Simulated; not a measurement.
# Simulated STM of Pd(110)-(2x1)-P, hollow site, part 3 of 3

What would an STM show on Pd(110)-(2x1)-P, hollow site at several biases?

Plane-wave DFT, PBE-D3(BJ), built-in PAW (the session's first sound run).

So far, work function, upper face (eV): step 2 (relaxing the slab) 5.01.

## 3. Images and spectra (continued)

Level of this step: plane-wave DFT, PBE-D3(BJ), built-in PAW; Tersoff-Hamann images.

Band density in the cb plane at fractional x = 0.500, with atoms of Pd and P within 0.2 Å of it.

Values in Å⁻³, 8 rows by 16 columns, each cell a mean:
```
0.0 0.0 0.1 0.3 0.1 0.1 0.4 0.1 0.0 0.0 0.0 0.0 0.0 0.0 0.0 0.0
0.0 0.0 0.3 1.5 0.4 0.4 1.9 0.4 0.0 0.0 0.0 0.0 0.0 0.0 0.0 0.0
0.0 0.0 0.2 1.2 0.3 0.3 1.5 0.3 0.0 0.0 0.0 0.0 0.0 0.0 0.0 0.0
0.0 0.0 0.0 0.1 0.0 0.0 0.1 0.0 0.0 0.0 0.0 0.0 0.0 0.0 0.0 0.0
0.0 0.0 0.1 0.3 0.1 0.1 0.2 0.0 0.0 0.0 0.0 0.0 0.0 0.0 0.0 0.0
0.0 0.0 0.3 1.6 0.5 0.3 0.8 0.1 0.1 0.1 0.0 0.0 0.0 0.0 0.0 0.0
0.0 0.0 0.2 1.2 0.3 0.3 0.7 0.1 0.1 0.1 0.0 0.0 0.0 0.0 0.0 0.0
0.0 0.0 0.0 0.1 0.0 0.0 0.1 0.0 0.0 0.0 0.0 0.0 0.0 0.0 0.0 0.0
```
Columns run along c (16.0 Å, from fractional 0.28 to 0.97 of the cell), rows up along b (5.5 Å). Atoms in or near the plane, at fractional coordinates: Pd at (0.42, 0.25), Pd at (0.42, 0.75), Pd at (0.54, 0.25), Pd at (0.55, 0.75), P at (0.63, 0.25).

By hand: a state at energy E under a flat barrier decays with κ = 0.512 √(barrier in eV) Å⁻¹. For the window at +0.2 V the mean barrier is 5.02 − (+0.10) = 4.92 eV, so κ = 1.14 Å⁻¹ for states at the zone centre; the fit gives 1.26 Å⁻¹. It is larger, as for states with momentum along the surface, which decay faster.

Over the biases and setpoints the corrugation runs from 0.19 to 0.47 Å.

## 4. Another functional: hamiltonian.xc = "lda"

This step: plane-wave DFT, LDA, built-in PAW; Tersoff-Hamann images, but for the change named below.

The geometry is kept and the functional is LDA; other changes against the main runs: but for the change named below files and no dispersion term, which doesn't act on the electrons.

Contents of input.yaml:

```yaml
crystal:
  lattice:
    - [3.89, 0.0, 0.0]
    - [0.0, 5.5012907576, 0.0]
    - [0.0, 0.0, 23.2881366765]
  atoms:
    - { symbol: Pd, position: [0.0, 0.0, 0.364992705] }
    - { symbol: Pd, position: [0.0, 0.5, 0.364992705] }
    - { symbol: Pd, position: [0.5, 0.25, 0.424049499] }
    - { symbol: Pd, position: [0.5, 0.75, 0.424049499] }
    - { symbol: Pd, position: [0.0, -0.0043643429, 0.4844950283] }
    - { symbol: Pd, position: [0.0, 0.5043643429, 0.4844950283] }
    - { symbol: Pd, position: [0.5, 0.25, 0.539228206] }
    - { symbol: Pd, position: [0.5, 0.75, 0.5504368856] }
    - { symbol: Pd, position: [0.0, 0.0042920377, 0.6117303005] }
    - { symbol: Pd, position: [0.0, 0.4957079623, 0.6117303005] }
    - { symbol: P, position: [0.5, 0.25, 0.6338184268] }
kpoints:
  mp_grid: { grid: [16, 12, 1] }
hamiltonian:
  xc: lda
scf:
  occupations: { method: fermi_dirac, width: 0.05 }
  convergence: { dr2_threshold: 1.0e-09 }
  n_extra_bands: 23
efield:
  axis: 3
  dipole_correction: true
  ramp_position: 0.97
  ramp_width: 0.06
output:
  band_densities: [{ e_range: [-0.7, 0] }, { e_range: [0, 0.7] }]
  write_potential: true
  write_density: true
  volumetric_format: npy
```

Command:

```
$ dft run input.yaml --threads 4 --pin off --max-ram 6144MiB --backend cpu --events-out ev --progress --plain --runs-dir out
```

Numbers of over 12 decimals in the logs are rounded to 6 here.

The log of the run:

```text
[...]
Crystal: 11 atoms, lattice volume = 498.367 Å³
Basis set: ecut = 420 eV, 9791 PW (Γ)
Bands: 116, of which v1, the nominal top of the filled ones, is band 93 counted from 1 (92 counted from 0)
Symmetry: 4 space group operations
[...]
k-points: 63 of 192
[...]
SCF iter   1: F=—  HF=-69168.415504 eV  |F-HF|=—  |Δ(HF+E_count)|=         —  Δρ=1.08e-2  dr2=1.75e0  ethr=1.77e-3  p=0.003 e·Å  D=1.06e-3 V/Å  ΔV_dip=-0.02 eV  dr2_dipole=3.71e-1  V_vac-E_F(+/−)=4.94/4.96 eV  ⟨swp⟩=8.6  Hψ=35385  notcnv=0  defer=423
[...]
SCF iter  15: F=-69168.291382 eV  HF=-69168.291382 eV  |F-HF|=3.35e-10  |Δ(HF+E_count)|=   4.83e-9  Δρ=2.04e-7  dr2=3.94e-10  ethr=1.00e-12  p=-0.024 e·Å  D=-8.54e-3 V/Å  ΔV_dip=0.20 eV  dr2_dipole=5.65e-12  V_vac-E_F(+/−)=5.33/5.14 eV  ⟨swp⟩=16.5  Hψ=31101  notcnv=0
SCF 1 converged in 15 iterations: F = -69168.291382 eV  dr2 = 3.94e-10
[...]
SCF converged after 15 iterations
Free energy (F): -69168.291382 eV
[...]
Internal energy: -69168.150161 eV  (E = F + TS)
E sigma→0 (E₀):  -69168.220771 eV
Entropy (-TS):   -0.141221 eV (-12.838 meV/atom)
Fermi energy:    2.534680 eV
Dipole field:    D = -0.008543 V/Å  (p = -0.023528 e·Å, saw-weighted, corrected)
Work function:   Φ+ = 5.3344 eV   Φ− = 5.1354 eV
[...]
--- Band table (eV; the first three rows and the last of 63) ---
  k-point 0: bands = [... 89 lower, 2.5357, 2.5826, 2.5922, 2.7279, 3.0796, 3.4385, 3.7563, 4.3140, ... 19 higher]
  k-point 1: bands = [... 89 lower, 2.4754, 2.5626, 2.6076, 2.6654, 3.0663, 3.2457, 3.9725, 4.3015, ... 19 higher]
  k-point 2: bands = [... 89 lower, 2.3975, 2.4881, 2.5666, 2.6339, 2.8482, 3.1731, 3.5552, 4.0602, ... 19 higher]
  k-point 62: bands = [... 89 lower, 2.0091, 2.0566, 2.1693, 2.2003, 3.0036, 3.2861, 3.7417, 4.0615, ... 19 higher]
--- Band densities, each state counted as filled ---
  window                                       electrons  max residual (eV)  cut levels
  e_range: [-0.7, 0]                           15.645833             4.0e-6           0
  e_range: [0, 0.7]                             4.947917             4.6e-4           0
```

Run time: 2.2 min. Hardware: 4 threads of Intel Xeon Platinum 8488C (Sapphire Rapids), shared host; peak memory 3.9 GiB.

This step gave:

```yaml
energy_at_zero_smearing: -69168.2208 eV
work_function_upper_face: 5.334 eV
work_function_lower_face: 5.135 eV
dipole_along_the_normal: -0.02353 e·Å
decay_constant_at_minus_0p7_v: 1.339 Å⁻¹
decay_constant_at_plus_0p7_v: 1.286 Å⁻¹
step_between_the_vacuum_levels: 0.1989 eV
```

Tip height over the top atom over a1 and a2. Constant current at the density 1.241e-05 e/Å^3, sample bias -0.7 V.

Values in Å, 12 rows by 16 columns, each cell a mean:
```
3.51 3.50 3.49 3.46 3.44 3.41 3.39 3.38 3.37 3.38 3.40 3.42 3.45 3.47 3.49 3.50
3.47 3.46 3.45 3.42 3.38 3.34 3.31 3.28 3.28 3.29 3.32 3.36 3.40 3.43 3.45 3.47
3.45 3.44 3.42 3.39 3.35 3.30 3.26 3.23 3.23 3.24 3.28 3.32 3.36 3.40 3.43 3.45
3.46 3.45 3.43 3.40 3.36 3.32 3.28 3.26 3.25 3.27 3.30 3.34 3.38 3.42 3.44 3.46
3.49 3.49 3.47 3.44 3.42 3.39 3.36 3.34 3.33 3.34 3.37 3.40 3.43 3.46 3.48 3.49
3.52 3.52 3.51 3.49 3.48 3.46 3.45 3.44 3.44 3.44 3.45 3.47 3.49 3.50 3.51 3.52
3.54 3.54 3.54 3.54 3.54 3.54 3.54 3.55 3.55 3.55 3.54 3.54 3.54 3.54 3.54 3.54
3.55 3.55 3.56 3.57 3.58 3.59 3.60 3.61 3.61 3.61 3.60 3.59 3.57 3.56 3.55 3.55
3.54 3.55 3.56 3.58 3.60 3.62 3.63 3.64 3.64 3.64 3.63 3.61 3.59 3.57 3.55 3.55
3.54 3.55 3.56 3.57 3.59 3.60 3.62 3.63 3.63 3.62 3.61 3.60 3.58 3.57 3.55 3.55
3.54 3.55 3.55 3.55 3.56 3.56 3.57 3.57 3.57 3.57 3.57 3.56 3.56 3.55 3.55 3.55
3.53 3.53 3.53 3.52 3.51 3.50 3.49 3.49 3.49 3.49 3.50 3.50 3.51 3.52 3.53 3.53
```
Columns: a1 from 0 to 0.963; rows upwards: a2 from 0 to 0.95.

Tip height over the top atom over a1 and a2. Constant current at the density 1.833e-05 e/Å^3, sample bias +0.7 V.

Values in Å, 12 rows by 16 columns, each cell a mean:
```
3.51 3.50 3.50 3.49 3.48 3.47 3.46 3.46 3.46 3.46 3.46 3.47 3.48 3.49 3.50 3.51
3.51 3.51 3.50 3.48 3.46 3.44 3.42 3.41 3.41 3.41 3.43 3.45 3.47 3.49 3.50 3.51
3.51 3.51 3.49 3.47 3.45 3.42 3.40 3.39 3.38 3.39 3.41 3.43 3.46 3.48 3.50 3.51
3.51 3.51 3.49 3.47 3.45 3.43 3.41 3.40 3.40 3.40 3.42 3.44 3.46 3.48 3.50 3.51
3.51 3.51 3.50 3.48 3.47 3.46 3.44 3.44 3.44 3.44 3.45 3.46 3.48 3.49 3.50 3.51
3.50 3.50 3.50 3.49 3.49 3.49 3.49 3.49 3.49 3.49 3.49 3.49 3.49 3.49 3.50 3.50
3.47 3.47 3.48 3.50 3.52 3.53 3.55 3.56 3.56 3.56 3.54 3.53 3.51 3.49 3.48 3.47
3.44 3.45 3.47 3.50 3.53 3.56 3.59 3.60 3.60 3.60 3.58 3.55 3.52 3.48 3.46 3.44
3.41 3.43 3.46 3.50 3.54 3.58 3.61 3.62 3.63 3.62 3.60 3.56 3.52 3.48 3.45 3.42
3.42 3.44 3.46 3.50 3.54 3.57 3.60 3.61 3.62 3.61 3.59 3.56 3.52 3.48 3.45 3.43
3.46 3.46 3.48 3.50 3.52 3.55 3.57 3.58 3.58 3.57 3.56 3.54 3.51 3.49 3.47 3.46
3.49 3.49 3.49 3.50 3.50 3.51 3.52 3.52 3.52 3.52 3.52 3.51 3.50 3.49 3.49 3.49
```
Columns: a1 from 0 to 0.963; rows upwards: a2 from 0 to 0.95.

The work function comes to 5.33 eV, +0.32 eV from the first level.

## 5. Another functional: hamiltonian.xc = "rpbe"

This step: plane-wave DFT, RPBE, built-in PAW; Tersoff-Hamann images, but for the change named below.

The geometry is kept and the functional is RPBE; other changes against the main runs: but for the change named below files and no dispersion term, which doesn't act on the electrons.

input.yaml, as its differences from that of step 4:

```diff
@@ -20,3 +20,3 @@
 hamiltonian:
-  xc: lda
+  xc: rpbe
 scf:
```

The log of the run:

```text
[...]
Crystal: 11 atoms, lattice volume = 498.367 Å³
Basis set: ecut = 420 eV, 9791 PW (Γ)
Bands: 116, of which v1, the nominal top of the filled ones, is band 93 counted from 1 (92 counted from 0)
Symmetry: 4 space group operations
[...]
k-points: 63 of 192
[...]
SCF iter   1: F=—  HF=-70563.303424 eV  |F-HF|=—  |Δ(HF+E_count)|=         —  Δρ=7.15e-3  dr2=8.53e-1  ethr=1.77e-3  p=0.003 e·Å  D=1.06e-3 V/Å  ΔV_dip=-0.02 eV  dr2_dipole=2.21e-1  V_vac-E_F(+/−)=4.69/4.72 eV  ⟨swp⟩=8.7  Hψ=34672  notcnv=0  defer=416
[...]
SCF iter  14: F=-70563.259752 eV  HF=-70563.259752 eV  |F-HF|=3.35e-10  |Δ(HF+E_count)|=   6.94e-9  Δρ=2.16e-7  dr2=4.48e-10  ethr=1.00e-12  p=-0.040 e·Å  D=-1.44e-2 V/Å  ΔV_dip=0.33 eV  dr2_dipole=3.40e-11  V_vac-E_F(+/−)=4.88/4.54 eV  ⟨swp⟩=15.6  Hψ=30897  notcnv=0
SCF 1 converged in 14 iterations: F = -70563.259752 eV  dr2 = 4.48e-10
[...]
SCF converged after 14 iterations
Free energy (F): -70563.259752 eV
[...]
Internal energy: -70563.120566 eV  (E = F + TS)
E sigma→0 (E₀):  -70563.190159 eV
Entropy (-TS):   -0.139186 eV (-12.653 meV/atom)
Fermi energy:    3.037111 eV
Dipole field:    D = -0.014364 V/Å  (p = -0.039560 e·Å, saw-weighted, corrected)
Work function:   Φ+ = 4.8789 eV   Φ− = 4.5444 eV
[...]
--- Band table (eV; the first three rows and the last of 63) ---
  k-point 0: bands = [... 89 lower, 3.0374, 3.0820, 3.0947, 3.2261, 3.6181, 4.0080, 4.2340, 4.8421, ... 19 higher]
  k-point 1: bands = [... 89 lower, 2.9772, 3.0625, 3.1096, 3.1655, 3.6107, 3.7685, 4.4868, 4.8685, ... 19 higher]
  k-point 2: bands = [... 89 lower, 2.8980, 2.9919, 3.0659, 3.1359, 3.3729, 3.6979, 4.1071, 4.6155, ... 19 higher]
  k-point 62: bands = [... 89 lower, 2.5049, 2.5516, 2.6686, 2.7001, 3.5731, 3.7852, 4.2990, 4.6140, ... 19 higher]
--- Band densities, each state counted as filled ---
  window                                       electrons  max residual (eV)  cut levels
  e_range: [-0.7, 0]                           15.593750             3.0e-6           0
  e_range: [0, 0.7]                             4.770833             4.5e-4           0
```

Run time: 1.7 min. Hardware: 4 threads; peak memory 3.9 GiB; 6.9 min of CPU time.

This step gave:

- energy at zero smearing: -70563.1902 eV
- work function, upper face: 4.879 eV
- work function, lower face: 4.544 eV
- dipole along the normal: -0.03956 e·Å
- decay constant at -0.7 V: 1.281 Å⁻¹
- decay constant at +0.7 V: 1.219 Å⁻¹
- step between the vacuum levels: 0.3345 eV

Tip height over the top atom over a1 and a2. Constant current at the density 1.570e-05 e/Å^3, sample bias -0.7 V.

Values in Å, 12 rows by 16 columns, each cell a mean:
```
3.50 3.49 3.48 3.46 3.44 3.41 3.39 3.38 3.38 3.38 3.40 3.42 3.45 3.47 3.48 3.49
3.46 3.46 3.44 3.41 3.38 3.34 3.30 3.28 3.28 3.29 3.32 3.35 3.39 3.42 3.45 3.46
3.44 3.43 3.41 3.38 3.34 3.30 3.26 3.23 3.22 3.24 3.27 3.31 3.36 3.40 3.42 3.44
3.45 3.44 3.43 3.39 3.36 3.32 3.28 3.25 3.25 3.26 3.29 3.33 3.37 3.41 3.43 3.45
3.48 3.48 3.46 3.44 3.41 3.38 3.36 3.34 3.34 3.34 3.37 3.39 3.42 3.45 3.47 3.48
3.51 3.51 3.50 3.49 3.48 3.46 3.45 3.45 3.45 3.45 3.46 3.47 3.48 3.50 3.51 3.51
3.53 3.54 3.54 3.54 3.54 3.55 3.55 3.56 3.56 3.56 3.55 3.55 3.54 3.54 3.54 3.53
3.54 3.54 3.55 3.57 3.58 3.60 3.61 3.62 3.62 3.62 3.61 3.59 3.58 3.56 3.55 3.54
3.54 3.54 3.56 3.58 3.60 3.62 3.64 3.65 3.66 3.65 3.64 3.62 3.59 3.57 3.55 3.54
3.54 3.54 3.56 3.58 3.60 3.61 3.63 3.64 3.64 3.64 3.62 3.61 3.59 3.57 3.55 3.54
3.54 3.54 3.54 3.55 3.56 3.57 3.58 3.58 3.59 3.58 3.58 3.57 3.56 3.55 3.54 3.54
3.53 3.52 3.52 3.51 3.51 3.50 3.50 3.50 3.50 3.50 3.50 3.51 3.51 3.52 3.52 3.52
```
Columns: a1 from 0 to 0.963; rows upwards: a2 from 0 to 0.95.

Tip height over the top atom over a1 and a2. Constant current at the density 2.367e-05 e/Å^3, sample bias +0.7 V.

Values in Å, 12 rows by 16 columns, each cell a mean:
```
3.50 3.49 3.49 3.48 3.48 3.47 3.47 3.46 3.46 3.46 3.47 3.47 3.48 3.49 3.49 3.50
3.50 3.49 3.49 3.47 3.45 3.44 3.42 3.41 3.41 3.42 3.43 3.44 3.46 3.48 3.49 3.50
3.50 3.49 3.48 3.46 3.44 3.42 3.40 3.39 3.38 3.39 3.41 3.43 3.45 3.47 3.49 3.50
3.50 3.49 3.48 3.47 3.45 3.43 3.41 3.40 3.40 3.40 3.42 3.43 3.45 3.47 3.49 3.50
3.50 3.49 3.49 3.48 3.47 3.46 3.45 3.44 3.44 3.44 3.45 3.46 3.47 3.48 3.49 3.50
3.49 3.49 3.49 3.49 3.49 3.50 3.50 3.50 3.50 3.50 3.50 3.50 3.49 3.49 3.49 3.49
3.46 3.47 3.48 3.50 3.52 3.54 3.56 3.57 3.57 3.56 3.55 3.53 3.51 3.49 3.48 3.47
3.43 3.44 3.47 3.50 3.54 3.57 3.59 3.61 3.61 3.60 3.58 3.56 3.52 3.49 3.46 3.44
3.41 3.43 3.46 3.50 3.55 3.58 3.61 3.63 3.63 3.62 3.60 3.57 3.53 3.48 3.45 3.42
3.42 3.44 3.46 3.50 3.54 3.58 3.60 3.62 3.62 3.61 3.59 3.56 3.53 3.48 3.45 3.43
3.45 3.46 3.48 3.50 3.53 3.55 3.57 3.58 3.59 3.58 3.56 3.54 3.52 3.49 3.47 3.46
3.48 3.48 3.49 3.50 3.51 3.52 3.53 3.53 3.53 3.53 3.52 3.51 3.50 3.49 3.48 3.48
```
Columns: a1 from 0 to 0.963; rows upwards: a2 from 0 to 0.95.

The work function comes to 4.88 eV, -0.14 eV from the first level.

## 6. Varying the input

This step: plane-wave DFT, PBE-D3(BJ), built-in PAW; Tersoff-Hamann images.

A run with a changed input: it repeats the earlier run that gave the images with kpoints.mp_grid.grid from [16, 12, 1] to [4, 3, 1]; its output block differs too.

input.yaml, as its differences from that of step 5:

```diff
@@ -18,5 +18,6 @@
 kpoints:
-  mp_grid: { grid: [16, 12, 1] }
+  mp_grid: { grid: [4, 3, 1] }
 hamiltonian:
-  xc: rpbe
+  xc: pbe
+  dispersion: d3bj
 scf:
```

The log of the run:

```text
[...]
Crystal: 11 atoms, lattice volume = 498.367 Å³
Basis set: ecut = 420 eV, 9791 PW (Γ)
Bands: 116, of which v1, the nominal top of the filled ones, is band 93 counted from 1 (92 counted from 0)
Symmetry: 4 space group operations
[...]
k-points: 6 of 12
[...]
SCF iter   1: F=—  HF=-70487.270170 eV  |F-HF|=—  |Δ(HF+E_count)|=         —  Δρ=7.34e-3  dr2=1.36e0  ethr=1.77e-3  p=0.003 e·Å  D=1.06e-3 V/Å  ΔV_dip=-0.02 eV  dr2_dipole=4.10e-1  V_vac-E_F(+/−)=4.72/4.74 eV  ⟨swp⟩=8.7  Hψ=3339  notcnv=0  defer=35
[...]
SCF iter  15: F=-70487.225061 eV  HF=-70487.225061 eV  |F-HF|=5.24e-10  |Δ(HF+E_count)|=   1.05e-8  Δρ=2.64e-7  dr2=7.67e-10  ethr=1.00e-12  p=-0.035 e·Å  D=-1.29e-2 V/Å  ΔV_dip=0.30 eV  dr2_dipole=1.61e-11  V_vac-E_F(+/−)=4.98/4.68 eV  ⟨swp⟩=18.3  Hψ=3024  notcnv=0
SCF 1 converged in 15 iterations: F = -70487.225061 eV  dr2 = 7.67e-10
[...]
SCF converged after 15 iterations
Free energy (F): -70487.225061 eV
[...]
Internal energy: -70487.079221 eV  (E = F + TS)
E sigma→0 (E₀):  -70487.152141 eV
Entropy (-TS):   -0.145840 eV (-13.258 meV/atom)
Fermi energy:    2.928440 eV
Dipole field:    D = -0.012882 V/Å  (p = -0.035479 e·Å, saw-weighted, corrected)
Work function:   Φ+ = 4.9784 eV   Φ− = 4.6784 eV
[...]
--- Band table (eV; the first three rows and the last of 6) ---
  k-point 0: bands = [... 89 lower, 2.9058, 2.9501, 2.9514, 3.0901, 3.4659, 3.8684, 4.1135, 4.7041, ... 19 higher]
  k-point 1: bands = [... 89 lower, 2.5785, 2.6831, 2.7805, 2.8434, 2.9949, 3.0434, 3.3626, 4.0038, ... 19 higher]
  k-point 2: bands = [... 89 lower, 2.8167, 2.8795, 2.9430, 2.9814, 3.0321, 3.5906, 3.8912, 4.5308, ... 19 higher]
  k-point 5: bands = [... 89 lower, 2.3514, 2.4527, 2.5437, 2.7930, 3.3449, 3.5295, 3.9927, 4.0672, ... 19 higher]
--- Band densities, each state counted as filled ---
  window                                       electrons  max residual (eV)  cut levels
  e_range: [-0.7, 0]                           14.833333             4.3e-6           0
  e_range: [0, 0.7]                             6.000000             2.9e-4           0
```

Wall time 10 s (4 threads); peak memory 1.5 GiB; 38 s of CPU time.

| quantity | this run | earlier run | difference |
| --- | --- | --- | --- |
| work function, upper face (eV) | 4.978 | 5.015 | -0.037 |
| work function, lower face (eV) | 4.678 | 4.731 | -0.052 |
| dipole along the normal (e·Å) | -0.03548 | -0.03364 | -0.0018 |
| decay constant at -0.7 V (Å⁻¹) | 1.314 | 1.299 | 0.015 |
| corrugation at -0.7 V, setpoint from 3.5 Å (Å) | 0.4697 | 0.4406 | 0.029 |
| decay constant at +0.7 V (Å⁻¹) | 1.273 | 1.240 | 0.032 |
| corrugation at +0.7 V, setpoint from 3.5 Å (Å) | 0.3785 | 0.2450 | 0.13 |

What moves beyond 0.01 in its unit (for the dipole 0.5 % and 5e-5 e·Å, for corrugations under 0.1 Å a tenth of their size): corrugation at +0.7 V, setpoint from 3.5 Å (+0.134 Å), dipole along the normal (-0.00184 e·Å), work function, lower face (-0.0523 eV), work function, upper face (-0.0368 eV) and decay constant at +0.7 V (+0.0324 Å⁻¹), among others.

The change shows in the results, which are not taken further.

## 7. A changed input

An input spoilt on purpose, to show how the run answers: it repeats the earlier run that gave the images with scf.n_extra_bands from 23 to 0 and scf.occupations from method: fermi_dirac, width: 0.05 to method: fermi_dirac, width: 0.3, and scf.max_iter set to 100; its output block differs too.

input.yaml, as its differences from that of step 6:

```diff
@@ -18,3 +18,3 @@
 kpoints:
-  mp_grid: { grid: [4, 3, 1] }
+  mp_grid: { grid: [16, 12, 1] }
 hamiltonian:
@@ -23,5 +23,6 @@
 scf:
-  occupations: { method: fermi_dirac, width: 0.05 }
+  occupations: { method: fermi_dirac, width: 0.3 }
   convergence: { dr2_threshold: 1.0e-09 }
-  n_extra_bands: 23
+  n_extra_bands: 0
+  max_iter: 100
 efield:
```

The log of the run:

```text
Error: inconsistent input (scf.n_extra_bands, scf.occupations.method): n_bands = 93 leaves no empty band above the 93 bands per channel that the deck's 185 electrons occupy, and the occupations search for the Fermi level (a smearing at a finite width, or tetrahedra): a level found among occupied bands alone can fill a metal as an insulator; raise scf.n_extra_bands until at least 94 bands are solved (omitted, it auto-derives to 124) (see scf.n_extra_bands in the input reference)
```

It took 0.05 s on 4 threads; peak memory 0.09 GiB.

The input was rejected at the start.

The program's message: “Error: inconsistent input (scf.n_extra_bands, scf.occupations.method): n_bands = 93 leaves no empty band above the 93 bands per channel that the deck's 185 electrons occupy, and the occupations search …”

The fault put into the input: too few bands.

## 8. Results

```json
{"work function": "5.02 eV", "filled states, sample bias -0.2 V, setpoint the mean density at 3.5 Å": "corrugation 0.30 Å, highest over P", "filled states, sample bias -0.7 V, setpoint the mean density at 3.5 Å": "corrugation 0.44 Å, highest over P", "filled states, sample bias -1.5 V, setpoint the mean density at 3.5 Å": "corrugation 0.35 Å, highest over P", "empty states, sample bias +0.2 V, setpoint the mean density at 3.5 Å": "corrugation 0.19 Å, highest over P", "empty states, sample bias +0.7 V, setpoint the mean density at 3.5 Å": "corrugation 0.24 Å, highest over P", "empty states, sample bias +1.5 V, setpoint the mean density at 3.5 Å": "corrugation 0.47 Å, highest over P"}
```

In words: The bright spots lie over P in the filled states and over P in the empty states, with corrugations from 0.19 to 0.47 Å. Between 3 and 5 Å the density falls as exp(−2κz) with κ from 1.14 to 1.32 Å⁻¹, so the current drops by a factor of 9.8 to 14 per ångström. The Tersoff-Hamann model takes an s-wave tip and leaves out forces between tip and sample. The in-plane cell was held at the value typed in, not relaxed. Spin-orbit coupling is left out, which matters for the bands of elements this heavy.

[Logs are printed without paths, hosts, clocks, repeated set-up lines and the standing remarks that a program may print on its own settings, such as how far it seeks lower states.]

[Hosts, paths, dates, database ids (printed as entryN), source tags and the programs' standing remarks are cut or masked in the printed files.]
